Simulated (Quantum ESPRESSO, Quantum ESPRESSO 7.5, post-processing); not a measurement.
# graphene, 1 layer, stepped through the field along the normal

Wanted: a table for graphene, 1 layer against the field along the normal, and what can be fitted to it.

Program: Quantum ESPRESSO 7.5. Level of theory: plane-wave DFT, PBE, GBRV ultrasoft pseudopotentials (geometry by pw.x at PBE-D3(BJ), GBRV ultrasoft). Results are calculated unless marked as measured.

Most raw output is cut from this account.

## (1) Set-up

The cell holds 2 atoms: 2 C. Cell: a = 2.467 Å, b = 2.467 Å, c = 17.000 Å, α = 90.0°, β = 90.0°, γ = 120.0°. It derives from C. Vacuum lies along c.

Coordinates:

```cif
data_structure
_symmetry_space_group_name_H-M 'P 1'
_symmetry_Int_Tables_number 1
_cell_length_a 2.4670
_cell_length_b 2.4670
_cell_length_c 17.0000
_cell_angle_alpha 90.000
_cell_angle_beta 90.000
_cell_angle_gamma 120.000
_cell_volume 89.60
loop_
_atom_site_label
_atom_site_type_symbol
_atom_site_fract_x
_atom_site_fract_y
_atom_site_fract_z
_atom_site_occupancy
C1 C 0.66667 0.33333 0.50000 1
C2 C 0.33333 0.66667 0.50000 1
```

Set-up: Cell and atoms are relaxed without a field with a D3(BJ) correction and then held. Sawtooth field with dipole correction, 17 Å of vacuum in the starting cell, Fermi-Dirac smearing of 0.002 Ry; bands along a path at each field. The mesh is dense, to resolve K.

Members -0.05, 0.1, -0.1, 0.2, -0.2, 0.3 and -0.3 took the same steps and show in the table alone.

## (2) Variable-cell relaxation of the reference

What the set-up leaves free in this member is relaxed.

The input, ref.relax.in:

```
&control
  prefix = 'ref.relax'
  outdir = './out'
  pseudo_dir = './pseudo'
  nstep = 80
  forc_conv_thr = 0.0004
  calculation = 'vc-relax'
  etot_conv_thr = 1e-06
/
&system
  ibrav = 0
  nat = 2
  ntyp = 1
  ecutwfc = 50
  ecutrho = 250
  vdw_corr = 'grimme-d3'
  dftd3_version = 4
  occupations = 'smearing'
  smearing = 'fd'
  degauss = 0.004
/
&electrons
  conv_thr = 1e-09
  mixing_beta = 0.4
  electron_maxstep = 120
  mixing_mode = 'plain'
/
&ions
/
&cell
  cell_dofree = '2Dxy'
  press_conv_thr = 0.3
/
ATOMIC_SPECIES
  C   12.0110  c_pbe_v1.2.uspp.F.UPF
CELL_PARAMETERS angstrom
  2.46700000000000 0.00000000000000 0.00000000000000
  -1.23350000000000 2.13648467113621 0.00000000000000
  0.00000000000000 0.00000000000000 17.00000000000000
ATOMIC_POSITIONS crystal
  C   0.666666666700 0.333333333300 0.500000000000
  C   0.333333333300 0.666666666700 0.500000000000
K_POINTS automatic
  12 12 1 0 0 0
```

On the command line:

```sh
> OMP_NUM_THREADS=1 mpirun -n 4 pw.x -nk 4 -in ref.relax.in > ref.relax.out
```

Run time: 8.4 s. Hardware: 4 MPI ranks of AMD EPYC 9B14 (Zen 4), shared host; peak memory 0.34 GiB.

Little changed from the start: no atom moved by 0.005 Å and no cell edge by 0.1 %.

 The last row is no step: it is a fresh SCF in the final cell with a new plane-wave basis, +0 meV from the row before.

Numbers from this step:

* free energy: -312.8559 eV
* energy at zero smearing: -312.8548 eV
* Fermi energy: -2.026 eV

## (3) Self-consistent run, 0 V/Å

The self-consistent run of this member.

Level of this step: plane-wave DFT, PBE, GBRV ultrasoft pseudopotentials (Quantum ESPRESSO 7.5).

The input, m0.scf.in:

```
&control
  prefix = 'm0.scf'
  outdir = './out'
  pseudo_dir = './pseudo'
  calculation = 'scf'
  tprnfor = .true.
  tefield = .true.
  dipfield = .true.
/
&system
  ibrav = 0
  nat = 2
  ntyp = 1
  ecutwfc = 40
  ecutrho = 200
  occupations = 'smearing'
  smearing = 'fd'
  degauss = 0.002
  edir = 3
  emaxpos = 0.97
  eopreg = 0.04
  eamp = 0.0
  nbnd = 10
/
&electrons
  conv_thr = 1e-09
  mixing_beta = 0.4
  electron_maxstep = 120
  mixing_mode = 'plain'
/
ATOMIC_SPECIES
  C   12.0110  c_pbe_v1.2.uspp.F.UPF
CELL_PARAMETERS angstrom
  2.46556158100000 0.00000000000000 0.00000000000000
  -1.23278079000000 2.13523896400000 0.00000000000000
  0.00000000000000 0.00000000000000 17.00000000000000
ATOMIC_POSITIONS crystal
  C   0.666666666700 0.333333333300 0.500000000000
  C   0.333333333300 0.666666666700 0.500000000000
K_POINTS automatic
  30 30 1 0 0 0
```

On the command line:

```sh
> OMP_NUM_THREADS=1 mpirun -n 4 pw.x -nk 4 -in m0.scf.in > m0.scf.out
```

Elapsed: 17 s, on 4 MPI ranks; peak memory 0.44 GiB; 65 s of CPU time.

Numbers from this step:

```
free energy                          : -312.6717 eV
energy at zero smearing              : -312.6716 eV
dipole along the normal              : 0 e·Å
valence top, on the run's zero       : -2.026 eV
conduction bottom, on the run's zero : -2.026 eV
gap by band count                    : 5.08e-7 eV
```

By band count these two levels touch or overlap: there is no gap, and they are no band edges.

## (4) Potential by pp.x, 0 V/Å

plot_num = 11 writes the bare and Hartree potential, from which vacuum levels or, in a crystal, the mean potential are read.

The input, m0.pot.in:

```
&inputpp
  prefix = 'm0.scf'
  outdir = './out'
  filplot = 'm0.pot.dat'
  plot_num = 11
/
```

On the command line:

```sh
> OMP_NUM_THREADS=1 mpirun -n 4 pp.x -in m0.pot.in > m0.pot.out
```

Run time: 1.1 s. Hardware: 4 MPI ranks; peak memory 0.09 GiB.

Read from the output:

* work function of the upper face: 4.252 eV
* slope of the potential above: 9.08e-6 eV/Å
* upper vacuum line continued to the top atoms, over the Fermi level: 4.252 eV
* work function of the lower face: 4.252 eV
* slope of the potential below: -1.64e-5 eV/Å
* lower vacuum line continued to the bottom atoms, over the Fermi level: 4.252 eV

Electrostatic potential energy of an electron, with the sawtooth; zero at the Fermi level. Table of potential energy, planar mean by z:

z (Å), potential energy, planar mean (eV) and a bar from the least value:
```
      0.0        4.3 ##############################
      0.5        4.3 ##############################
      1.0        4.3 ##############################
      1.5        4.3 ##############################
      2.0        4.3 ##############################
      2.5        4.3 ##############################
      3.0        4.3 ##############################
      3.5        4.3 ##############################
      4.0        4.3 ##############################
      4.5        4.3 ##############################
      5.0        4.3 ##############################
      5.5        4.3 ##############################
      6.0        4.2 ##############################
      6.5        4.2 ##############################
      7.0        3.8 ##############################
      7.5        1.9 ############################
      8.0       -9.2 ##################
      8.5      -28.6 
      9.0       -9.2 ##################
      9.5        1.9 ############################
     10.0        3.8 ##############################
     10.5        4.2 ##############################
     11.0        4.2 ##############################
     11.5        4.3 ##############################
     12.0        4.3 ##############################
     12.5        4.3 ##############################
     13.0        4.3 ##############################
     13.5        4.3 ##############################
     14.0        4.3 ##############################
     14.5        4.3 ##############################
     15.0        4.3 ##############################
     15.5        4.3 ##############################
     16.0        4.3 ##############################
     16.5        4.3 ##############################
```

## (5) Band structure, 0 V/Å

Bands along a path place the edges.

m0.bands.in, as its differences from the input of step 3:

```diff
@@ -1,7 +1,6 @@
 &control
-  prefix = 'm0.scf'
+  prefix = 'm0.bands'
   outdir = './out'
   pseudo_dir = './pseudo'
-  calculation = 'scf'
-  tprnfor = .true.
+  calculation = 'bands'
   tefield = .true.
@@ -25,6 +24,6 @@
 &electrons
-  conv_thr = 1e-09
+  conv_thr = 1e-07
   mixing_beta = 0.4
   electron_maxstep = 120
-  mixing_mode = 'plain'
+  mixing_mode = 'local-TF'
 /
@@ -39,3 +38,7 @@
   C   0.333333333300 0.666666666700 0.500000000000
-K_POINTS automatic
-  30 30 1 0 0 0
+K_POINTS crystal_b
+4
+  0.0000000000 0.0000000000 0.0000000000 30
+  0.5000000000 0.0000000000 0.0000000000 30
+  0.3333333333 0.3333333333 0.0000000000 30
+  0.0000000000 0.0000000000 0.0000000000 1
```

On the command line:

```sh
> cp -r out/m0.scf.save out/m0.bands.save
> cp out/m0.scf.xml out/m0.bands.xml
> OMP_NUM_THREADS=1 mpirun -n 4 pw.x -nk 4 -in m0.bands.in > m0.bands.out
```

Wall time 5.2 s (4 MPI ranks); peak memory 0.23 GiB; 20 s of CPU time.

Read from the output:

| Property | Result |
| --- | --- |
| valence top, on the run's zero | -2.025 eV |
| conduction bottom, on the run's zero | -2.025 eV |
| gap by band count | 3.30e-7 eV |

Band numbers count within the set of bands kept for display. Electronic bands along the path, in eV, zero at the Fermi level; # counts the bands kept:

| point | #1 | #2 | #3 | #4 | #5 | #6 | #7 |
| --- | --- | --- | --- | --- | --- | --- | --- |
| Γ | -7.62 | -3.04 | -3.04 | 3.24 | 4.02 | 4.29 | 5.72 |
| halfway | -7.43 | -5.89 | -5.06 | 5.24 | 6.04 | 6.33 | 7.23 |
| M | -13.23 | -6.42 | -2.36 | 1.68 | 7.40 | 11.11 | 11.26 |
| halfway | -12.83 | -8.24 | -1.76 | 1.45 | 9.94 | 11.61 | 11.67 |
| K | -12.59 | -10.56 | 0.00 | 0.00 | 10.63 | 12.89 | 12.89 |
| halfway | -7.76 | -6.42 | -5.33 | 5.91 | 6.37 | 6.72 | 7.02 |
| Γ | -7.62 | -3.04 | -3.04 | 3.24 | 4.02 | 4.29 | 5.72 |

By band count these two levels touch or overlap: there is no gap, and they are no band edges.

## (6) SCF with pw.x, 0.05 V/Å

m1.scf.in, as its differences from the input of step 3:

```diff
@@ -1,3 +1,3 @@
 &control
-  prefix = 'm0.scf'
+  prefix = 'm1.scf'
   outdir = './out'
@@ -21,3 +21,3 @@
   eopreg = 0.04
-  eamp = 0.0
+  eamp = 0.00097235
   nbnd = 10
@@ -29,2 +29,3 @@
   mixing_mode = 'plain'
+  startingpot = 'file'
 /
```

On the command line:

```sh
> cp -r out/m0.scf.save out/m1.scf.save
> OMP_NUM_THREADS=1 mpirun -n 4 pw.x -nk 4 -in m1.scf.in > m1.scf.out
```

Run time: 16 s. Hardware: 4 MPI ranks; peak memory 0.43 GiB; 64 s of CPU time.

Numbers from this step:

```
free energy                          : -312.6718 eV
energy at zero smearing              : -312.6717 eV
Fermi energy                         : -2.018 eV
dipole along the normal              : 0.003019 e·Å
valence top, on the run's zero       : -2.018 eV
conduction bottom, on the run's zero : -2.018 eV
gap by band count                    : 1.18e-7 eV
```

By band count these two levels touch or overlap: there is no gap, and they are no band edges.

## (7) Self-consistent run, 0.4 V/Å

m9.scf.in, as its differences from the input of step 6:

```diff
@@ -1,3 +1,3 @@
 &control
-  prefix = 'm1.scf'
+  prefix = 'm9.scf'
   outdir = './out'
@@ -21,3 +21,3 @@
   eopreg = 0.04
-  eamp = 0.00097235
+  eamp = 0.00777876
   nbnd = 10
```

On the command line:

```sh
> cp -r out/m0.scf.save out/m9.scf.save
> OMP_NUM_THREADS=1 mpirun -n 4 pw.x -nk 4 -in m9.scf.in > m9.scf.out
```

Elapsed: 18 s, on 4 MPI ranks; peak memory 0.43 GiB.

This step gave:

| Property | Result |
| --- | --- |
| free energy | -312.6765 eV |
| energy at zero smearing | -312.6764 eV |
| Fermi energy | -1.97 eV |
| dipole along the normal | 0.02417 e·Å |
| valence top, on the run's zero | -1.970 eV |
| conduction bottom, on the run's zero | -1.970 eV |
| gap by band count | 5.45e-8 eV |

By band count these two levels touch or overlap: there is no gap, and they are no band edges.

## (8) SCF with pw.x, -0.4 V/Å

m10.scf.in, as its differences from the input of step 7:

```diff
@@ -1,3 +1,3 @@
 &control
-  prefix = 'm9.scf'
+  prefix = 'm10.scf'
   outdir = './out'
@@ -21,3 +21,3 @@
   eopreg = 0.04
-  eamp = 0.00777876
+  eamp = -0.00777876
   nbnd = 10
```

On the command line:

```sh
> cp -r out/m0.scf.save out/m10.scf.save
> OMP_NUM_THREADS=1 mpirun -n 4 pw.x -nk 4 -in m10.scf.in > m10.scf.out
```

Wall time 18 s (4 MPI ranks); peak memory 0.43 GiB; 72 s of CPU time.

This step gave:

- Fermi energy: -2.089 eV
- dipole along the normal: -0.02417 e·Å
- valence top, on the run's zero: -2.089 eV
- conduction bottom, on the run's zero: -2.089 eV
- gap by band count: 5.95e-8 eV

By band count these two levels touch or overlap: there is no gap, and they are no band edges.

## (9) The series side by side

The series in one table, energies over the lowest:

| the field along the normal | dipole (e Å) | gap along the path (eV) | upper vacuum line at the top atoms, over the zero (eV) | lower vacuum line at the bottom atoms, over the zero (eV) | energy (eV) |
| --- | --- | --- | --- | --- | --- |
| -0.4 V/Å | -0.02417 | 8.738e-08 | 4.672 | 3.841 | 0.0000 |
| -0.3 V/Å | -0.01811 | 1.135e-07 | 4.566 | 3.943 | 0.0021 |
| -0.2 V/Å | -0.01208 | 1.448e-07 | 4.461 | 4.045 | 0.0036 |
| -0.1 V/Å | -0.006038 | 7.012e-08 | 4.356 | 4.148 | 0.0045 |
| -0.05 V/Å | -0.003019 | 5.53e-08 | 4.304 | 4.2 | 0.0048 |
| 0 V/Å | 0 | 3.298e-07 | 4.252 | 4.252 | 0.0048 |
| 0.05 V/Å | 0.003019 | 7.066e-08 | 4.2 | 4.304 | 0.0048 |
| 0.1 V/Å | 0.006038 | 1.023e-07 | 4.148 | 4.356 | 0.0045 |
| 0.2 V/Å | 0.01208 | 7.888e-08 | 4.046 | 4.461 | 0.0036 |
| 0.3 V/Å | 0.01813 | 6.901e-08 | 3.943 | 4.566 | 0.0021 |
| 0.4 V/Å | 0.02417 | 1.862e-08 | 3.842 | 4.672 | 0.0000 |

## (10) Worked from the printed numbers

4πα/A = 180.95 × 0.0604 e Å²/V / 5.265 Å² = 2.08 Å.

In linear response the energy changes by −(p₀ + p)E/2: at 0.2 V/Å, −(0.0000 + 0.0121) × 0.2/2 = -0.0012 eV; the runs give -0.0012 eV.

## (11) Outcome

```
4πα/A from the weak fields                                                       : 2.08 Å
gap along the path, at -0.4 V/Å and at 0.4 V/Å                                   : 8.74e-08, 1.86e-08 eV
upper vacuum line at the top atoms, over the zero, at -0.4 V/Å and at 0.4 V/Å    : 4.67, 3.84 eV
lower vacuum line at the bottom atoms, over the zero, at -0.4 V/Å and at 0.4 V/Å : 3.84, 4.67 eV
```

What this shows: The series holds 11 members; 4πα/A from the weak fields: 2.08 Å (PBE, GBRV ultrasoft). The strongest fields leave the weak-field line by 0.1 % of the induced dipole. From -0.4 V/Å to 0.4 V/Å the gap along the path stays within 0.000 eV. From -0.4 V/Å to 0.4 V/Å the upper vacuum line at the top atoms, over the zero falls from 4.67 to 3.84 eV. From -0.4 V/Å to 0.4 V/Å the lower vacuum line at the bottom atoms, over the zero rises from 3.84 to 4.67 eV. At every member the bands touch or overlap (a gap of zero or below by band count): the sheet is a semimetal or metal there, levels over a valence top are left blank, and fits across such a change are rough. Ions are held; semilocal gaps are too small; in strong fields empty levels can belong to the vacuum.

[Logs are printed without paths, hosts, clocks, repeated set-up lines and the standing remarks that a program may print on its own settings, such as how far it seeks lower states.]

[Hosts, paths, dates, database ids (printed as entryN), source tags and the programs' standing remarks are cut or masked in the printed files.]

[Maps of the electrostatic potential energy from the unnamed code leave out the sawtooth potential of an applied field or a dipole correction, so their vacuum need not be flat; planar profiles and work functions include it.]
